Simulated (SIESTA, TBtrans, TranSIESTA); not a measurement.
# Green-function transport: 7 atomic layers of ZnSe(001), Se-terminated, between Ag(100) leads (relaxed at zero bias, lead layers held), part 2 of 2

Aim: how much does the transmission of 7 atomic layers of ZnSe(001), Se-terminated, between Ag(100) leads (relaxed at zero bias, lead layers held) hang on the level of theory, and what does each level cost? The current runs along the third cell vector; the first and last atoms are layers of the leads.

SIESTA 5.4.2, TranSIESTA 5.4.2 and TBtrans 5.4.2; PBE, numerical atomic orbitals (DZP), PseudoDojo norm-conserving files converted to PSML; other levels are named step by step (the session's first sound run).

So far, transmission at the Fermi level: step 5 (T(E) at 0 V) 0.0148; step 7 (case periodic cell) 0.0149. Also open channels of the lead: step 5 1.84.

## (8) Self-consistent junction, 0 V, case basis SZP, periodic cell

This step: PBE, numerical atomic orbitals (SZP), PseudoDojo norm-conserving files converted to PSML; periodic run of the junction (SIESTA 5.4.2).

Changed here: basis SZP, periodic cell. A smaller basis is cheaper as a rule and a larger one more complete; the conductance shows what that is worth. The electrode was run again at this level first.

Input file DEV.fdf:

```
SystemLabel DEV
NumberOfAtoms 33
NumberOfSpecies 3
%block ChemicalSpeciesLabel
  1 47 Ag
  2 34 Se
  3 30 Zn
%endblock ChemicalSpeciesLabel
LatticeConstant 1.0 Ang
%block LatticeVectors
  4.150000 0.000000 0.000000
  0.000000 4.150000 0.000000
  0.000000 0.000000 36.883981
%endblock LatticeVectors
AtomicCoordinatesFormat Ang
%block AtomicCoordinatesAndAtomicSpecies
  0.000000 0.000000 1.037500 1
  2.075000 2.075000 1.037500 1
  2.075000 0.000000 3.112500 1
  0.000000 2.075000 3.112500 1
  0.000000 0.000000 5.187500 1
  2.075000 2.075000 5.187500 1
  2.075000 0.000000 7.262500 1
  0.000000 2.075000 7.262500 1
  0.000000 -0.000000 9.334108 1
  2.075000 2.075000 9.323414 1
  2.075000 -0.000000 11.297720 1
  0.000000 2.075000 11.428636 1
  -0.000000 0.000000 13.228227 2
  2.075000 -0.000000 14.646314 3
  2.075000 2.075000 16.024069 2
  0.000000 2.075000 17.403095 3
  0.000000 -0.000000 18.782281 2
  2.075000 -0.000000 20.155118 3
  2.075000 2.075000 21.576282 2
  2.075000 -0.000000 23.510236 1
  -0.000000 2.075000 23.383666 1
  -0.000000 -0.000000 25.489825 1
  2.075000 2.075000 25.480348 1
  2.075000 0.000000 27.561249 1
  -0.000000 2.075000 27.559191 1
  0.000000 0.000000 29.621481 1
  2.075000 2.075000 29.621481 1
  2.075000 0.000000 31.696481 1
  0.000000 2.075000 31.696481 1
  0.000000 0.000000 33.771481 1
  2.075000 2.075000 33.771481 1
  2.075000 0.000000 35.846481 1
  0.000000 2.075000 35.846481 1
%endblock AtomicCoordinatesAndAtomicSpecies
XC.Functional GGA
XC.Authors PBE
PAO.BasisSize SZP
PAO.EnergyShift 0.01 Ry
PAO.SplitNorm 0.15
Mesh.Cutoff 300 Ry
ElectronicTemperature 300 K
Spin non-polarized
MaxSCFIterations 200
SCF.MustConverge true
SCF.DM.Tolerance 0.0001
SCF.H.Tolerance 0.001 eV
SCF.Mixer.Method Pulay
SCF.Mixer.Weight 0.05
SCF.Mixer.History 10
WriteMullikenPop 1
%block kgrid.MonkhorstPack
  6 0 0 0.0
  0 6 0 0.0
  0 0 2 0.0
%endblock kgrid.MonkhorstPack
%block TS.Elecs
  Left
  Right
%endblock TS.Elecs
%block TS.Elec.Left
  HS ELEC.TSHS
  DM-init bulk
  chemical-potential Left
  semi-inf-direction -A3
  electrode-position 1
  bulk true
  Eta 0.0001 eV
  Out-of-core true
  tbt.Out-of-core false
%endblock TS.Elec.Left
%block TS.Elec.Right
  HS ELEC.TSHS
  DM-init bulk
  chemical-potential Right
  semi-inf-direction +A3
  electrode-position end -1
  bulk true
  Eta 0.0001 eV
  Out-of-core true
  tbt.Out-of-core false
%endblock TS.Elec.Right
%block TS.ChemPots
  Left
  Right
%endblock TS.ChemPots
%block TS.ChemPot.Left
  mu V/2
  contour.eq
    begin
      C-Left
      T-Left
    end
%endblock TS.ChemPot.Left
%block TS.Contour.C-Left
  part circle
  from -150.0 eV + V/2 to -10 kT + V/2
  points 40
  method g-legendre
%endblock TS.Contour.C-Left
%block TS.Contour.T-Left
  part tail
  from prev to inf
  points 10
  method g-fermi
%endblock TS.Contour.T-Left
%block TS.ChemPot.Right
  mu -V/2
  contour.eq
    begin
      C-Right
      T-Right
    end
%endblock TS.ChemPot.Right
%block TS.Contour.C-Right
  part circle
  from -150.0 eV - V/2 to -10 kT - V/2
  points 40
  method g-legendre
%endblock TS.Contour.C-Right
%block TS.Contour.T-Right
  part tail
  from prev to inf
  points 10
  method g-fermi
%endblock TS.Contour.T-Right
TS.Elecs.Neglect.Principal true
TS.Contours.Eq.Pole 2.5 eV
%block TS.Contours.nEq
  neq
%endblock TS.Contours.nEq
%block TS.Contour.nEq.neq
  part line
  from -|V|/2 - 5 kT to |V|/2 + 5 kT
  delta 0.02 eV
  method mid-rule
%endblock TS.Contour.nEq.neq
Diag.ParallelOverK true
SaveElectrostaticPotential true
DM.UseSaveDM true
SolutionMethod diagon
TS.HS.Save true
```

On the command line:

```bash
$ OMP_NUM_THREADS=1 mpirun -n 4 siesta DEV.fdf > szp.scf0.out
```

Wall time 2.4 min (4 MPI ranks of Arm Neoverse V1, shared host); peak memory 1.1 GiB.

Counted from each run's Fermi level, the end layer's on-site energies lie 0.018 eV from those of the bulk electrode, a small step on average.

## (9) T(E) at 0 V, case basis SZP, periodic cell

This step: PBE, numerical atomic orbitals (SZP), PseudoDojo norm-conserving files converted to PSML; Hamiltonian of the periodic cell between leads' self-energies (TBtrans 5.4.2).

Input file TBT.fdf:

```
TS.Voltage 0 eV
TBT.HS DEV.TSHS
%block TBT.k
  12 0 0 0.0
  0 12 0 0.0
  0 0 1 0.0
%endblock TBT.k
%block TBT.Contour.line
  from -0.62 eV to 0.62 eV
  delta 0.04 eV
  method mid-rule
%endblock TBT.Contour.line
TBT.T.Bulk true
TBT.DOS.Gf true
TBT.T.Eig 0
TBT.Elecs.Eta 0.0001 eV
%include DEV.fdf
```

On the command line:

```bash
$ OMP_NUM_THREADS=1 mpirun -n 4 tbtrans TBT.fdf > szp.tbt0.out
```

The job ended after 84 s (4 MPI ranks; peak memory 0.2 GiB).

One spin. The transmission by energy, zero at the Fermi level:

```tsv
energy (eV)	transmission
-0.600	0.0171
-0.560	0.0152
-0.520	0.0139
-0.480	0.0130
-0.440	0.0122
-0.400	0.0116
-0.360	0.0111
-0.320	0.0106
-0.280	0.0102
-0.240	0.00982
-0.200	0.00950
-0.160	0.00920
-0.120	0.00894
-0.080	0.00871
-0.040	0.00850
0.000	0.00831
0.040	0.00815
0.080	0.00800
0.120	0.00788
0.160	0.00777
0.200	0.00769
0.240	0.00768
0.280	0.00766
0.320	0.00764
0.360	0.00764
0.400	0.00765
0.440	0.00765
0.480	0.00770
0.520	0.00777
0.560	0.00784
0.600	0.00793
```

The conductance is 0.00833 G0, 0.56 times that of the case PBE, DZP. The thermopower is positive, since T(E) falls through the Fermi level. Per area that is a resistance of 0.267 Ω µm².

## (10) The junction at zero bias, case functional LDA, periodic cell

This step: LDA, numerical atomic orbitals (DZP), PseudoDojo norm-conserving files converted to PSML; periodic run of the junction (SIESTA 5.4.2).

Changed here: functional LDA, periodic cell. The functional moves the levels of the channel against the Fermi level. The electrode was run again at this level first.

DEV.fdf, as its differences from that of step 8:

```diff
@@ -50,5 +50,5 @@
 %endblock AtomicCoordinatesAndAtomicSpecies
-XC.Functional GGA
-XC.Authors PBE
-PAO.BasisSize SZP
+XC.Functional LDA
+XC.Authors PW92
+PAO.BasisSize DZP
 PAO.EnergyShift 0.01 Ry
```

On the command line:

```bash
$ OMP_NUM_THREADS=1 mpirun -n 4 siesta DEV.fdf > lda.scf0.out
```

Elapsed: 6.2 min, on 4 MPI ranks; peak memory 1.3 GiB.

Counted from each run's Fermi level, the end layer's on-site energies lie 0.029 eV from those of the bulk electrode, a small step on average. The largest force on an atom between the electrode layers is 0.33 eV/Å.

## (11) T(E) at 0 V, case functional LDA, periodic cell

This step: LDA, numerical atomic orbitals (DZP), PseudoDojo norm-conserving files converted to PSML; Hamiltonian of the periodic cell between leads' self-energies (TBtrans 5.4.2).

TBT.fdf is that of step 9.

On the command line:

```bash
$ OMP_NUM_THREADS=1 mpirun -n 4 tbtrans TBT.fdf > lda.tbt0.out
```

It took 4 min on 4 MPI ranks; peak memory 0.22 GiB.

One spin. The transmission by energy, zero at the Fermi level:

```tsv
energy (eV)	transmission
-0.600	0.0297
-0.560	0.0338
-0.520	0.0496
-0.480	0.0301
-0.440	0.0266
-0.400	0.0249
-0.360	0.0237
-0.320	0.0228
-0.280	0.0221
-0.240	0.0215
-0.200	0.0210
-0.160	0.0206
-0.120	0.0203
-0.080	0.0200
-0.040	0.0198
0.000	0.0197
0.040	0.0196
0.080	0.0196
0.120	0.0196
0.160	0.0201
0.200	0.0204
0.240	0.0208
0.280	0.0212
0.320	0.0219
0.360	0.0226
0.400	0.0233
0.440	0.0241
0.480	0.0250
0.520	0.0260
0.560	0.0272
0.600	0.0284
```

The conductance is 0.0197 G0, 33 % over that of the case PBE, DZP. Per area that is a resistance of 0.113 Ω µm².

## (12) Self-consistent junction, 0 V

This step: PBE, numerical atomic orbitals (DZP), PseudoDojo norm-conserving files converted to PSML; periodic run of the junction (SIESTA 5.4.2).

 The transverse mesh named in this case acts in the transmission step alone.

DEV.fdf, as its differences from that of step 10:

```diff
@@ -50,4 +50,4 @@
 %endblock AtomicCoordinatesAndAtomicSpecies
-XC.Functional LDA
-XC.Authors PW92
+XC.Functional GGA
+XC.Authors PBE
 PAO.BasisSize DZP
```

On the command line:

```bash
$ OMP_NUM_THREADS=1 mpirun -n 4 siesta DEV.fdf > dense.scf0.out
```

It took 5.7 min on 4 MPI ranks; peak memory 1.4 GiB.

Counted from each run's Fermi level, the end layer's on-site energies lie 0.026 eV from those of the bulk electrode, a small step on average.

## (13) T(E) at 0 V (run 2)

This step: PBE, numerical atomic orbitals (DZP), PseudoDojo norm-conserving files converted to PSML; Hamiltonian of the periodic cell between leads' self-energies (TBtrans 5.4.2).

TBT.fdf, as its differences from that of step 11:

```diff
@@ -3,4 +3,4 @@
 %block TBT.k
-  12 0 0 0.0
-  0 12 0 0.0
+  24 0 0 0.0
+  0 24 0 0.0
   0 0 1 0.0
```

On the command line:

```bash
$ OMP_NUM_THREADS=1 mpirun -n 4 tbtrans TBT.fdf > dense.tbt0.out
```

Elapsed: 15 min, on 4 MPI ranks; peak memory 0.23 GiB.

One spin. Transmission against energy, zero at the Fermi level:

```tsv
energy (eV)	transmission
-0.600	0.0295
-0.560	0.0239
-0.480	0.0208
-0.440	0.0193
-0.360	0.0177
-0.320	0.0171
-0.240	0.0162
-0.200	0.0159
-0.160	0.0156
-0.080	0.0152
-0.040	0.0151
0.000	0.0150
0.040	0.0150
0.080	0.0149
0.160	0.0151
0.200	0.0152
0.240	0.0155
0.320	0.0162
0.360	0.0166
0.440	0.0175
0.480	0.0181
0.560	0.0194
0.600	0.0203
```

The conductance is 0.0150 G0, 1.1 % over that of the case PBE, DZP. Per area that is a resistance of 0.148 Ω µm².

## (14) Levels compared

This step: transmission of one junction over levels of basis, functional and code, with cost (SIESTA post-processed).

The levels are set side by side. They share one geometry, unless a row names other leads, so they differ by the settings that each row names.

Times from shared hosts. Ladder, by row:

```tsv
level	program	T at E_F, sum over listed spins	conductance (G0)	r.m.s. of T(E) from the first row	core-minutes, all zero-bias steps
PBE, DZP	TBtrans	0.01483	0.01486	0	54.98
periodic cell	TBtrans	0.01489	0.01492	0.00234	40.14
basis SZP, periodic cell	TBtrans	0.008312	0.008329	0.008169	16.12
functional LDA, periodic cell	TBtrans	0.01967	0.01971	0.008072	42.81
periodic cell, transverse k mesh 24×24	TBtrans	0.015	0.01503	0.001283	86.28
```

1e-10 stands for smaller values and for energies where a level's lead has no channel. Transmission against energy, zero at the Fermi level:

```tsv
energy (eV)	PBE, DZP	periodic cell	basis SZP, periodic cell	functional LDA, periodic cell	periodic cell, transverse k mesh …
-0.600	0.0245	0.0367	0.0171	0.0297	0.0295
-0.520	0.0202	0.0219	0.0139	0.0496	0.0222
-0.480	0.0192	0.0204	0.0130	0.0301	0.0208
-0.440	0.0183	0.0193	0.0122	0.0266	0.0193
-0.360	0.0170	0.0178	0.0111	0.0237	0.0177
-0.280	0.0161	0.0167	0.0102	0.0221	0.0166
-0.240	0.0158	0.0163	0.00982	0.0215	0.0162
-0.200	0.0155	0.0159	0.00950	0.0210	0.0159
-0.120	0.0151	0.0154	0.00894	0.0203	0.0154
-0.040	0.0149	0.0150	0.00850	0.0198	0.0151
0.000	0.0148	0.0149	0.00831	0.0197	0.0150
0.040	0.0148	0.0148	0.00815	0.0196	0.0150
0.120	0.0149	0.0148	0.00788	0.0196	0.0150
0.200	0.0155	0.0152	0.00769	0.0204	0.0152
0.240	0.0158	0.0155	0.00768	0.0208	0.0155
0.280	0.0162	0.0158	0.00766	0.0212	0.0158
0.360	0.0172	0.0167	0.00764	0.0226	0.0166
0.440	0.0185	0.0178	0.00765	0.0241	0.0175
0.480	0.0192	0.0184	0.00770	0.0250	0.0181
0.520	0.0201	0.0191	0.00777	0.0260	0.0187
0.600	0.0221	0.0208	0.00793	0.0284	0.0203
```

## (15) Outcome

```json
{
 "conductance, PBE, DZP": "0.0149 G₀",
 "conductance, periodic cell": "0.0149 G₀",
 "conductance, basis SZP, periodic cell": "0.00833 G₀",
 "conductance, functional LDA, periodic cell": "0.0197 G₀",
 "conductance, periodic cell, transverse k mesh 24×24": "0.0150 G₀",
 "largest force component left on a free atom in the relaxation shown, at its settings": "0.0759 eV/Å"
}
```

In words: The conductance is 0.0149 G0 by PBE, DZP and spans 0.00833 (basis SZP, periodic cell) to 0.0197 G0 (functional LDA, periodic cell) over the 5 levels of the ladder counted here; side tests aren't counted. So the choice decides the result. In the case PBE, DZP the junction passes 0.81 % of what the lead's channels allow. Among rungs that give a conductance the cost spans 16 to 86 core-minutes on shared hosts, where costs within about 30 % count as alike and the number of cycles enters too; among the ladder's rungs the cheapest within 10 % of the conductance by PBE, DZP is periodic cell, a match at the Fermi level that need not hold over the whole curve. T(E) is not on one transverse mesh throughout (12×12 and 24×24), so differences between cases hold the meshes' errors too. TranSIESTA warns that the electrodes have fewer than the 20 k-points along the current that it recommends. The first level has open boundaries; rungs on a periodic cell are best compared with each other, since against an open run the change of boundary enters too. The barrier is strained to the lead's lattice, with one termination and registry; semilocal functionals give it too small a gap. Of the session's 17 records, 4 are not shown: repeated electrode runs and relaxations, cycles of the same form as earlier ones, some side tests of settings, or summaries that rest on unsound runs.

[Logs are printed without paths, hosts, clocks, repeated set-up lines and the standing remarks that a program may print on its own settings, such as how far it seeks lower states.]

[Hosts, paths, dates, database ids (printed as entryN), source tags and the programs' standing remarks are cut or masked in the printed files.]
